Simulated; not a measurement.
Computed results, one entry a study.

```xyz
4
Lattice="3.844 0.000 0.000 -1.922 3.329 0.000 0.000 0.000 38.136" Properties=species:S:1:pos:R:3 subject="The silicene bilayer (AB) under a gate" method="plane-wave DFT, r2SCAN-D4, built-in PAW (and 1 further level or step)" program="unnamed code" settings_of_one_run="cutoff 500 eV, 72×72×1 k-mesh, Fermi-Dirac occupations, smearing width 0.02585 eV, 2 layers, stack silicene bilayer (AB), gates one, above, added electrons 0, PAW set soft 2, distance from the layer to a gate 5 Å" cost="16 runs, 61 min in all on 4 threads of Arm Neoverse V1, shared host (the runs of this entry)" notes="The program’s warnings: xc potential rough in thin density." gap_with_uncharged_gates="none" gate_voltage_at_11x1e13_holes_per_cm2="-7.77 V" gate_voltage_at_6x1e13_electrons_per_cm2="+4.25 V" total_capacitance_near_9x1e13_holes_per_cm2="2.27 µF/cm²"
Si    1.922    1.110   16.950
Si    0.000    2.219   17.371
Si    0.000    0.000   20.766
Si    1.922    1.110   21.186
```

[Logs are printed without paths, hosts, clocks, repeated set-up lines and the standing remarks that a program may print on its own settings, such as how far it seeks lower states.]

[Hosts, paths, dates, database ids (printed as entryN), source tags and the programs' standing remarks are cut or masked in the printed files.]

[Maps of the electrostatic potential energy from the program leave out the sawtooth potential of an applied field or a dipole correction, so their vacuum need not be flat; planar profiles and work functions include it.]
